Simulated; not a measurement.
# The 3-layer 2H-WSe2 (2H stacking) between two gates, part 2 of 2

Aim: screening and gap of the neutral 3-layer 2H-WSe2 (2H stacking) between oppositely charged gates.

Plane-wave DFT, PBE-D3(BJ), built-in PAW (set soft_1); PAW set soft_1 (the session's first sound run).

So far, gap along the path (eV): step 3 (gated layer, displacement field 0) 1.09; step 5 (displacement field 1.81 V/nm) 1.03; step 6 (displacement field 2.71 V/nm) 0.972; step 7 (displacement field 3.62 V/nm) 0.896; step 8 (displacement field -1.81 V/nm) 1.03.

### Step 10. A changed input: basis.xc_grid = 2 and hamiltonian.dispersion = "d4"

This step: plane-wave DFT, PBE-D3(BJ), built-in PAW (set soft_1), but for the change named below.

A run with a changed input: it repeats the earlier run at 0.905 V/nm with basis.xc_grid to 2 and hamiltonian.dispersion from d3bj to d4.

Contents of input.yaml:

```yaml
crystal:
  lattice:
    - [3.28120757, 0.0, 0.0]
    - [-1.640603785, 2.8416091108, 0.0]
    - [0.0, 0.0, 63.56919829]
  atoms:
    - { symbol: Se, position: [0.3333333333, 0.6666666667, 0.3728220685] }
    - { symbol: W, position: [0.0, 0.0, 0.3993340268] }
    - { symbol: Se, position: [0.3333333333, 0.6666666667, 0.4258353434] }
    - { symbol: Se, position: [0.0, 0.0, 0.47351563] }
    - { symbol: W, position: [0.3333333333, 0.6666666667, 0.5] }
    - { symbol: Se, position: [0.0, 0.0, 0.52648437] }
    - { symbol: Se, position: [0.3333333333, 0.6666666667, 0.5741646566] }
    - { symbol: W, position: [0.0, 0.0, 0.6006659732] }
    - { symbol: Se, position: [0.3333333333, 0.6666666667, 0.6271779315] }
  periodic: [true, true, false]
  symmetry: { detect: true }
kpoints:
  mp_grid: { grid: [24, 24, 1] }
  band_path:
    path: [[0, 0, 0], [0.5, 0, 0], [0.33333333, 0.33333333, 0], [0, 0, 0]]
    npoints: 16
hamiltonian:
  xc: pbe
  dispersion: d4
  pseudopotentials: { kind: paw, paw: { folder: soft_1 } }
scf:
  occupations: { method: fermi_dirac, width: 0.02585 }
  convergence: { dr2_threshold: 1.0e-10 }
output:
  forces: true
  eigenvalues: true
  write_potential: true
  write_density: true
  volumetric_format: npy
external_charges:
  - { charge: 0, barrier: 10, axis: 3, height: 43.369, sigma: 0.25 }
  - { charge: -0.004662, axis: 3, height: 44.869, sigma: 0.5 }
  - { charge: 0, barrier: 10, axis: 3, height: 20.2, sigma: 0.25 }
  - { charge: 0.004662, axis: 3, height: 18.7, sigma: 0.5 }
basis:
  xc_grid: 2
```

The run is started by

```console
$ dft run input.yaml --threads 4 --pin off --max-ram 16384MiB --backend cpu --events-out ev --progress --plain --runs-dir out
```

Run time: 4 min. Hardware: 4 threads of Arm Neoverse V1, shared host; peak memory 2.5 GiB; 16 min of CPU time.

Numbers from this step:

* gap on the k-mesh: 1.086 eV
* gap along the path: 1.071 eV
* smallest direct gap along the path: 1.512 eV
* gap, the smaller of path and mesh: 1.071 eV
* potential beyond the upper barrier and gate, less the barrier, from the Fermi level: 4.693 eV

Electronic bands along the path, in eV, zero at the Fermi level of the run, which the smearing sets inside the gap:

| point | band 66 | band 67 | band 68 | band 69 | band 70 | band 71 | band 72 | band 73 |
| --- | --- | --- | --- | --- | --- | --- | --- | --- |
| Γ | -1.85 | -1.43 | -0.80 | -0.52 | 2.14 | 2.14 | 2.20 | 2.20 |
| halfway | -2.16 | -1.82 | -1.73 | -1.65 | 0.93 | 1.21 | 1.52 | 1.56 |
| M | -1.78 | -1.71 | -1.65 | -1.51 | 1.66 | 1.73 | 1.81 | 1.89 |
| halfway | -2.79 | -1.29 | -1.15 | -1.02 | 1.40 | 1.48 | 1.58 | 2.07 |
| K | -3.04 | -0.91 | -0.78 | -0.65 | 0.86 | 0.92 | 1.00 | 1.49 |
| halfway | -2.00 | -1.63 | -1.57 | -1.49 | 0.57 | 0.89 | 1.25 | 1.59 |
| Γ | -1.85 | -1.43 | -0.80 | -0.52 | 2.14 | 2.14 | 2.20 | 2.20 |

| quantity | this run | earlier run | difference |
| --- | --- | --- | --- |
| gap along the path (eV) | 1.071 | 1.071 | 0 |
| smallest direct gap along the path (eV) | 1.512 | 1.512 | 0 |
| gap on the k-mesh (eV) | 1.086 | 1.086 | 0 |
| potential beyond the upper barrier and gate, less the barrier, from the Fermi level (eV) | 4.693 | 4.693 | 0 |

Nothing in the table moves by 0.01 in its unit.

### Step 11. A changed input: hamiltonian.xc = "revpbe"

Another changed input: it repeats the earlier run at 0.905 V/nm with hamiltonian.xc from pbe to revpbe.

Changes to input.yaml since step 10:

```diff
@@ -23,4 +23,4 @@
 hamiltonian:
-  xc: pbe
-  dispersion: d4
+  xc: revpbe
+  dispersion: d3bj
   pseudopotentials: { kind: paw, paw: { folder: soft_1 } }
@@ -40,3 +40 @@
   - { charge: 0.004662, axis: 3, height: 18.7, sigma: 0.5 }
-basis:
-  xc_grid: 2
```

Run time: 3.9 min. Hardware: 4 threads; peak memory 2.5 GiB.

This step gave:

- gap on the k-mesh: 1.112 eV
- gap along the path: 1.097 eV
- gap, the smaller of path and mesh: 1.097 eV
- potential beyond the upper barrier and gate, less the barrier, from the Fermi level: 4.582 eV

The electronic bands at the labelled points (eV, zero at the Fermi level of the run, which the smearing sets inside the gap):

| point | band 66 | band 67 | band 68 | band 69 | band 70 | band 71 | band 72 | band 73 |
| --- | --- | --- | --- | --- | --- | --- | --- | --- |
| Γ | -1.86 | -1.43 | -0.81 | -0.53 | 2.13 | 2.13 | 2.19 | 2.19 |
| halfway | -2.18 | -1.83 | -1.74 | -1.66 | 0.94 | 1.22 | 1.52 | 1.56 |
| M | -1.80 | -1.72 | -1.66 | -1.53 | 1.66 | 1.72 | 1.81 | 1.90 |
| halfway | -2.81 | -1.30 | -1.16 | -1.02 | 1.40 | 1.48 | 1.58 | 2.08 |
| K | -3.06 | -0.91 | -0.79 | -0.65 | 0.86 | 0.92 | 1.00 | 1.52 |
| halfway | -2.02 | -1.65 | -1.58 | -1.49 | 0.58 | 0.90 | 1.25 | 1.59 |
| Γ | -1.86 | -1.43 | -0.81 | -0.53 | 2.13 | 2.13 | 2.19 | 2.19 |

Force by atom:

| atom | x (eV/Å) | y (eV/Å) | z (eV/Å) | size |
| --- | --- | --- | --- | --- |
| Se1 | 0.0000 | 0.0000 | 0.0065 | 0.0065 |
| W2 | 0.0000 | 0.0000 | 0.0652 | 0.0652 |
| Se3 | 0.0000 | 0.0000 | 0.0745 | 0.0745 |
| Se4 | 0.0000 | 0.0000 | -0.0567 | 0.0567 |
| W5 | 0.0000 | 0.0000 | -0.0091 | 0.0091 |
| Se6 | 0.0000 | 0.0000 | 0.0658 | 0.0658 |
| Se7 | 0.0000 | 0.0000 | -0.0657 | 0.0657 |
| W8 | 0.0000 | 0.0000 | -0.0812 | 0.0812 |
| Se9 | 0.0000 | 0.0000 | 0.0013 | 0.0013 |

| quantity | this run | earlier run | difference |
| --- | --- | --- | --- |
| gap along the path (eV) | 1.097 | 1.071 | 0.026 |
| smallest direct gap along the path (eV) | 1.512 | 1.512 | -2.0e-4 |
| gap on the k-mesh (eV) | 1.112 | 1.086 | 0.026 |
| potential beyond the upper barrier and gate, less the barrier, from the Fermi level (eV) | 4.582 | 4.693 | -0.11 |

What moves beyond 0.01 in its unit (for the dipole 0.5 % and 5e-5 e·Å): potential beyond the upper barrier and gate, less the barrier, from the Fermi level (-0.111 eV), gap along the path (+0.026 eV) and gap on the k-mesh (+0.0258 eV).

### Step 12. Results

```yaml
gap_with_uncharged_gates: 1.09 eV
electrostatic_distance_between_the_gates: 9.41 Å
geometric_distance_between_the_gates: 26.2 Å
gap_at_3p62_v_nm: 0.896 eV
```

The gap goes from 1.09 to 0.90 eV at 3.6 V/nm. The layers screen the field: the voltage is that of a vacuum gap 16.8 Å narrower than the real distance. The gates are charged sheets behind model barriers, not atoms. Gaps are the smaller of those on the path and on the mesh; band edges between these points would make them smaller still. Spin-orbit coupling is left out, which matters for the bands of elements this heavy.

[Logs are printed without paths, hosts, clocks, repeated set-up lines and the standing remarks that a program may print on its own settings, such as how far it seeks lower states.]

[Hosts, paths, dates, database ids (printed as entryN), source tags and the programs' standing remarks are cut or masked in the printed files.]

[Maps of the electrostatic potential energy from the program leave out the sawtooth potential of an applied field or a dipole correction, so their vacuum need not be flat; planar profiles and work functions include it.]
